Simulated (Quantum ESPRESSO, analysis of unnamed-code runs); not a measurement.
# SiC (P6_3mc):V_Si (Si site 1), the line between charges 0/−1 (Quantum ESPRESSO)

How strongly does a change of charge (0/−1) at V_Si (Si site 1) couple to the lattice of SiC (P6_3mc)? Model: a cell of 96 host atoms with 1 Si taken out.

Main program and level: Quantum ESPRESSO 7.5; Quantum ESPRESSO plane-wave DFT, PBE, GBRV 1.5 PBE potentials; two charge states of a defect supercell and the line between their minima.

**1. Set-up**

The cell holds 95 atoms: 47 Si and 48 C. Cell: a = 10.714 Å, b = 10.714 Å, c = 10.126 Å, α = 90.0°, β = 90.0°, γ = 120.0°. It derives from SiC. Nearest the centre at fractional (0.500, 0.500, 0.500): C91 at 1.87 Å, C67 at 1.88 Å, C45 at 1.90 Å, C87 at 1.90 Å, Si9 at 3.07 Å, Si3 at 3.08 Å, Si74 at 3.08 Å, Si30 at 3.09 Å.

The host's cell was relaxed beforehand at this level; the supercell's shortest repeat is 10.1 Å, and it is sampled at the zone centre.

**2. Relaxation at charge 0**

Each charge is relaxed from slightly displaced atoms, without symmetry and at a held total moment; a net charge is offset by a uniform background.

pw.in

```
&CONTROL
  calculation = 'relax'
  prefix = 'pwscf'
  outdir = './tmp'
  pseudo_dir = './pseudo'
  tprnfor = .true.
  disk_io = 'low'
  nstep = 90
  forc_conv_thr = 0.00047
  etot_conv_thr = 0.0001
/
&SYSTEM
  ibrav = 0
  nat = 95
  ntyp = 2
  ecutwfc = 45
  ecutrho = 360
  nbnd = 199
  occupations = 'smearing'
  smearing = 'fd'
  degauss = 0.00073499
  nspin = 2
  starting_magnetization(1) = 0.125
  starting_magnetization(2) = 0.125
  tot_magnetization = 2
  nosym = .true.
/
&ELECTRONS
  conv_thr = 1d-07
  electron_maxstep = 100
  mixing_beta = 0.3
/
&IONS
  ion_dynamics = 'bfgs'
/
ATOMIC_SPECIES
Si    28.0850 si_pbe_v1.uspp.F.UPF
C     12.0110 c_pbe_v1.2.uspp.F.UPF
CELL_PARAMETERS angstrom
   9.2789680292    5.3572145587    0.0000000000
  -9.2789680292    5.3572145587    0.0000000000
   0.0000000000    0.0000000000   10.1255594707
ATOMIC_POSITIONS angstrom
Si     0.0000184523    0.0044811831    5.0571647986
Si    -1.5598535494    2.6717872175    5.0464021681
Si     1.5473968259    2.6987105080    5.0538937686
[... 1 atom line left out ...]
Si     0.0015811980    1.7717811745    2.5299063351
[... 3 atom lines left out ...]
Si     0.0023512821    3.5686723993    7.5553720477
[... 5 atom lines left out ...]
C      1.5281188344    2.6797493828    1.9168826556
[... 1 atom line left out ...]
C     -1.5561167278    2.7086135275    6.9707302941
C      1.5285053383    2.6797250228    6.9679467422
[... 1 atom line left out ...]
C      0.0100086976    1.8073160340    4.4243010438
[... 6 atom lines left out ...]
Si    -3.0967422738    5.3800674997    5.0548564923
[... 2 atom lines left out ...]
Si    -1.5531484050    4.4818373911    2.5401414400
[... 1 atom line left out ...]
Si    -3.0772074325    3.5713953701    7.6018741787
[... 6 atom lines left out ...]
C     -3.0924600400    5.3413972893    1.9003978908
[... 2 atom lines left out ...]
C     -3.1229555371    5.3402434466    6.9647389954
[... 2 atom lines left out ...]
C     -1.5445304186    4.4412929504    4.4531732088
[... 4 atom lines left out ...]
Si     3.0906780292    5.3717033829    5.0614767353
[... 1 atom line left out ...]
Si     1.5466140426    4.4587164719    2.5258462867
[... 2 atom lines left out ...]
Si     3.1140984415    3.5496659990    7.5899956156
[... 6 atom lines left out ...]
C      3.0884613287    5.3549429039    1.8968336276
[... 2 atom lines left out ...]
C      3.1074860498    5.3551039327    6.9674246561
[... 1 atom line left out ...]
C      1.5396603913    4.4870700692    4.4157370817
[... 5 atom lines left out ...]
Si    -1.5501817179    8.0363998594    5.0483691323
Si     1.5237922557    8.0333220152    5.0467012360
Si    -3.1176415784    7.1505379699    2.5294241330
Si     0.0060979123    7.1281133297    2.5204742306
Si     3.0780036825    7.1296531258    2.5332762312
Si    -1.5582392753    6.2554246372    7.5982197823
Si     1.5768721015    6.2291918071    7.6064419790
Si    -0.0013423037    8.9284804762    7.5713754860
[... 3 atom lines left out ...]
C     -0.0295319491    5.3084429824    1.8885485740
[... 2 atom lines left out ...]
C      0.0007199886    5.3564126318    6.9598724024
C     -1.5344135871    8.0441103474    6.9625319689
C      1.5308516465    8.0434884695    6.9490326923
C     -3.0765816734    7.1238869915    4.4323716629
C     -0.0001103901    7.1230830705    4.4602655522
C      3.1148954294    7.1359989974    4.4460117950
[... 2 atom lines left out ...]
C     -0.0040401899    8.9260170407    9.5150156701
K_POINTS gamma
```

Started as:

```console
OMP_NUM_THREADS=1 mpirun -n 4 pw.x -in pw.in > pw.out
```

The log of the run:

```text
[shortened: banners, details of potentials and solvers, and blank lines are left out]
     gamma-point specific algorithms are used
     one sub-group per band group will be used
     scalapack distributed-memory algorithm (size of sub-group:  2*  2 procs)
     bravais-lattice index     =            0
     lattice parameter (alat)  =      20.2473  a.u.
     unit-cell volume          =    6793.3555 (a.u.)^3
     number of atoms/cell      =           95
     number of atomic types    =            2
     number of electrons       =       380.00 (up: 191.00, down: 189.00)
     number of Kohn-Sham states=          199
     kinetic-energy cutoff     =      45.0000  Ry
     charge density cutoff     =     360.0000  Ry
     scf convergence threshold =      1.0E-07
     mixing beta               =       0.3000
     number of iterations used =            8  plain     mixing
     energy convergence thresh.=      1.0E-04
     force convergence thresh. =      4.7E-04
     Exchange-correlation= SLA  PW   PBE  PBE
                           (   1   4   3   4   0   0   0)
     nstep                     =           90
     crystal axes: (cart. coord. in units of alat)
               a(1) = (   0.866025   0.500000   0.000000 )
               a(2) = (  -0.866025   0.500000   0.000000 )
               a(3) = (   0.000000   0.000000   0.945040 )
     PseudoPot. # 1 for Si read from file:
     si_pbe_v1.uspp.F.UPF
     Pseudo is Ultrasoft + core correction, Zval =  4.0
[...]
PseudoPot. # 2 for C  read from file:
     c_pbe_v1.2.uspp.F.UPF
     Pseudo is Ultrasoft + core correction, Zval =  4.0
     atomic species   valence    mass     pseudopotential
     Si                4.00    28.08500     Si( 1.00)
     C                 4.00    12.01100     C ( 1.00)
     Starting magnetic structure
     atomic species   magnetization
     Si              0.125
     C               0.125
     No symmetry found
     site n.     atom                  positions (alat units)
         1        Si     tau(   1) = (   0.0000017   0.0004182   0.4719957  )
         2        Si     tau(   2) = (  -0.1455844   0.2493635   0.4709912  )
         3        Si     tau(   3) = (   0.1444218   0.2518763   0.4716904  )
         4        Si     tau(   4) = (  -0.2895438   0.1673524   0.2366620  )
[...]
number of k points=     1  Fermi-Dirac smearing, width (Ry)=  0.0007
                       cart. coord. in units 2pi/alat
        k(    1) = (   0.0000000   0.0000000   0.0000000), wk =   1.0000000
     Dense  grid:   391780 G-vectors     FFT dimensions: ( 125, 125, 120)
     Smooth grid:   138611 G-vectors     FFT dimensions: (  90,  90,  81)
     Generating pointlists ...
     new r_m :   0.0706 (alat units)  1.4291 (a.u.) for type    1
     new r_m :   0.0706 (alat units)  1.4291 (a.u.) for type    2
     starting charge     379.9665, renormalised to     380.0000
     Self-consistent Calculation
     iteration #  1     ecut=    45.00 Ry     beta= 0.30
     total energy              =   -1001.75500701 Ry
     estimated scf accuracy    <      19.75544829 Ry
     total magnetization       =     2.00 Bohr mag/cell
     absolute magnetization    =     3.67 Bohr mag/cell
     iteration #  2     ecut=    45.00 Ry     beta= 0.30
     total energy              =   -1002.37679293 Ry
     estimated scf accuracy    <       3.22900432 Ry
     total magnetization       =     2.00 Bohr mag/cell
[...]
c_bands:  1 eigenvalues not converged
     c_bands:  1 eigenvalues not converged
[...]
[... 127 further cycles ...]
[...]
iteration #  7     ecut=    45.00 Ry     beta= 0.30
     total energy              =   -1003.43445269 Ry
     estimated scf accuracy    <          1.0E-09 Ry
     total magnetization       =     2.00 Bohr mag/cell
     absolute magnetization    =     3.30 Bohr mag/cell
     iteration #  8     ecut=    45.00 Ry     beta= 0.30
     Magnetic moment per site  (integrated on atomic sphere of radius R)
     atom   1 (R=0.071)  charge=  0.8442  magn=  0.0011
     atom   2 (R=0.071)  charge=  0.8529  magn= -0.0004
     atom   3 (R=0.071)  charge=  0.8529  magn= -0.0004
     atom   4 (R=0.071)  charge=  0.8420  magn= -0.0003
[...]
End of self-consistent calculation
 ------ SPIN UP ------------
          k = 0.0000 0.0000 0.0000 ( 17331 PWs)   bands (ev):
    -6.2164  -5.0729  -5.0378  -4.8704  -4.8701  -4.8684  -4.8448  -4.8445
    -4.6096  -3.7756  -3.7755  -3.7597  -3.7596  -3.7568  -3.7329  -3.7248
    -3.7246  -3.6790  -3.6786  -3.6493  -3.2703  -2.8765  -2.8759  -2.7479
    -2.6214  -2.3218  -2.3083  -2.3081  -2.0978  -2.0972  -2.0153  -1.8549
[...]
------ SPIN DOWN ----------
          k = 0.0000 0.0000 0.0000 ( 17331 PWs)   bands (ev):
    -6.2010  -5.0712  -5.0165  -4.8559  -4.8557  -4.8557  -4.8100  -4.8099
    -4.6046  -3.7579  -3.7578  -3.7540  -3.7429  -3.7426  -3.7075  -3.7072
    -3.7069  -3.6788  -3.6160  -3.6159  -3.1960  -2.8511  -2.8505  -2.7687
    -2.5580  -2.2793  -2.2557  -2.2555  -2.0830  -2.0824  -2.0007  -1.8489
[...]
the spin up/dw Fermi energies are     9.5593    9.4067 ev
!    total energy              =   -1003.43445269 Ry
     estimated scf accuracy    <          1.8E-10 Ry
     smearing contrib. (-TS)   =      -0.00000000 Ry
     internal energy E=F+TS    =   -1003.43445269 Ry
     The total energy is F=E-TS. E is the sum of the following terms:
     one-electron contribution =     237.97255293 Ry
     hartree contribution      =     119.63611025 Ry
     xc contribution           =    -384.10728003 Ry
     ewald contribution        =    -976.93583584 Ry
     total magnetization       =     2.00 Bohr mag/cell
     absolute magnetization    =     3.30 Bohr mag/cell
     convergence has been achieved in   8 iterations
     Forces acting on atoms (cartesian axes, Ry/au):
     atom    1 type  1   force =    -0.00008184    0.00000478   -0.00003873
     atom    2 type  1   force =    -0.00016612   -0.00002885    0.00007932
     atom    3 type  1   force =     0.00001917   -0.00004610    0.00011747
     atom    4 type  1   force =    -0.00000358    0.00006690   -0.00002624
[...]
Total force =     0.001762     Total SCF correction =     0.000012
     Energy error            =      8.9E-06 Ry
     Gradient error          =      4.8E-04 Ry/Bohr
     number of scf cycles    =  13
     number of bfgs steps    =  12
     energy             old  =   -1003.4344437650 Ry
     energy             new  =   -1003.4344526865 Ry
     CASE: energy            _new < energy            _old
     new trust radius        =       0.0010854264 bohr
     new conv_thr            =       0.0000000010 Ry
ATOMIC_POSITIONS (angstrom)
Si              -0.0032050717       -0.0082060604        5.0604087635
Si              -1.5431999855        2.6648855168        5.0683337787
Si               1.5365901350        2.6649388055        5.0682539920
Si              -3.0938866159        1.7851239693        2.5287345890
[...]
Generating pointlists ...
     Self-consistent Calculation
     iteration #  1     ecut=    45.00 Ry     beta= 0.30
     total energy              =   -1003.43445672 Ry
     estimated scf accuracy    <       0.00000207 Ry
     total magnetization       =     2.00 Bohr mag/cell
     absolute magnetization    =     3.30 Bohr mag/cell
     iteration #  2     ecut=    45.00 Ry     beta= 0.30
     total energy              =   -1003.43445678 Ry
     estimated scf accuracy    <       0.00000048 Ry
     total magnetization       =     2.00 Bohr mag/cell
[...]
iteration #  6     ecut=    45.00 Ry     beta= 0.30
     total energy              =   -1003.43445684 Ry
     estimated scf accuracy    <          2.2E-09 Ry
     total magnetization       =     2.00 Bohr mag/cell
     absolute magnetization    =     3.30 Bohr mag/cell
     iteration #  7     ecut=    45.00 Ry     beta= 0.30
     Magnetic moment per site  (integrated on atomic sphere of radius R)
     atom   1 (R=0.071)  charge=  0.8442  magn=  0.0011
     atom   2 (R=0.071)  charge=  0.8528  magn= -0.0004
     atom   3 (R=0.071)  charge=  0.8528  magn= -0.0004
     atom   4 (R=0.071)  charge=  0.8419  magn= -0.0003
[...]
End of self-consistent calculation
 ------ SPIN UP ------------
          k = 0.0000 0.0000 0.0000 ( 17331 PWs)   bands (ev):
    -6.2164  -5.0729  -5.0379  -4.8702  -4.8700  -4.8682  -4.8450  -4.8449
    -4.6095  -3.7759  -3.7757  -3.7596  -3.7595  -3.7565  -3.7327  -3.7247
    -3.7246  -3.6792  -3.6790  -3.6493  -3.2704  -2.8765  -2.8761  -2.7476
    -2.6212  -2.3219  -2.3084  -2.3083  -2.0978  -2.0973  -2.0150  -1.8552
[...]
------ SPIN DOWN ----------
          k = 0.0000 0.0000 0.0000 ( 17331 PWs)   bands (ev):
    -6.2010  -5.0712  -5.0167  -4.8558  -4.8556  -4.8555  -4.8103  -4.8102
    -4.6045  -3.7579  -3.7577  -3.7537  -3.7431  -3.7429  -3.7073  -3.7070
    -3.7069  -3.6787  -3.6162  -3.6161  -3.1962  -2.8511  -2.8507  -2.7685
    -2.5578  -2.2793  -2.2558  -2.2556  -2.0830  -2.0825  -2.0005  -1.8492
[...]
the spin up/dw Fermi energies are     9.5592    9.4066 ev
!    total energy              =   -1003.43445684 Ry
     estimated scf accuracy    <          4.4E-10 Ry
     smearing contrib. (-TS)   =      -0.00000000 Ry
     internal energy E=F+TS    =   -1003.43445684 Ry
     The total energy is F=E-TS. E is the sum of the following terms:
     one-electron contribution =     237.97321793 Ry
     hartree contribution      =     119.63580270 Ry
     xc contribution           =    -384.10761051 Ry
     ewald contribution        =    -976.93586696 Ry
     total magnetization       =     2.00 Bohr mag/cell
     absolute magnetization    =     3.30 Bohr mag/cell
     convergence has been achieved in   7 iterations
     Forces acting on atoms (cartesian axes, Ry/au):
     atom    1 type  1   force =    -0.00009719   -0.00003124   -0.00001544
     atom    2 type  1   force =    -0.00002526   -0.00002945    0.00005787
     atom    3 type  1   force =    -0.00002800   -0.00003438    0.00006352
     atom    4 type  1   force =    -0.00004130    0.00004070   -0.00007717
[...]
Total force =     0.001336     Total SCF correction =     0.000017
     Energy error            =      4.2E-06 Ry
     Gradient error          =      2.8E-04 Ry/Bohr
     bfgs converged in  14 scf cycles and  13 bfgs steps
     (criteria: energy <  1.0E-04 Ry, force <  4.7E-04 Ry/Bohr)
     End of BFGS Geometry Optimization
     Final energy             =   -1003.4344568443 Ry
Begin final coordinates
ATOMIC_POSITIONS (angstrom)
Si              -0.0032050717       -0.0082060604        5.0604087635
Si              -1.5431999855        2.6648855168        5.0683337787
Si               1.5365901350        2.6649388055        5.0682539920
Si              -3.0938866159        1.7851239693        2.5287345890
[...]
End final coordinates
   JOB DONE.
```

It took 30 min on 4 MPI ranks of Arm Neoverse V2, shared host; peak memory 2.8 GiB.

Step by step:

```tsv
step	energy less that of the first step (eV)
0	0.0000
1	-0.9077
2	-1.1482
3	-1.2580
4	-1.3517
5	-1.3901
6	-1.4086
7	-1.4170
8	-1.4208
9	-1.4224
10	-1.4231
11	-1.4235
12	-1.4236
13	-1.4236
```

The atoms that moved most (Å):

```tsv
atom	dx	dy	dz	length
C91	-0.003	0.214	-0.084	0.229
C67	0.173	-0.122	-0.040	0.216
C45	-0.175	-0.077	-0.077	0.206
C87	-0.004	0.000	0.198	0.198
C84	0.026	0.047	0.011	0.054
C93	-0.018	0.042	-0.002	0.046
C69	-0.038	-0.018	0.018	0.046
Si79	-0.011	0.033	-0.030	0.046
```

Levels next to the filling edge at the end (bands from 1, the run's own zero):

```tsv
spin	band	energy (eV)	filled by count
up	187	8.935	yes
up	188	8.935	yes
up	189	8.950	yes
up	190	9.307	yes
up	191	9.307	yes
up	192	9.879	no
up	193	11.407	no
up	194	11.408	no
up	195	11.521	no
up	196	11.598	no
down	185	8.469	yes
down	186	8.549	yes
down	187	8.979	yes
down	188	9.058	yes
down	189	9.059	yes
down	190	9.770	no
down	191	10.486	no
down	192	10.487	no
down	193	11.411	no
down	194	11.412	no
```

First to last step the energy falls by 1.424 eV; the largest move, 0.23 Å, is that of C91.

(Continued in part 2 of 2.)

[Logs are printed without paths, hosts, clocks, repeated set-up lines and the standing remarks that a program may print on its own settings, such as how far it seeks lower states.]

[Hosts, paths, dates, database ids (printed as entryN), source tags and the programs' standing remarks are cut or masked in the printed files.]
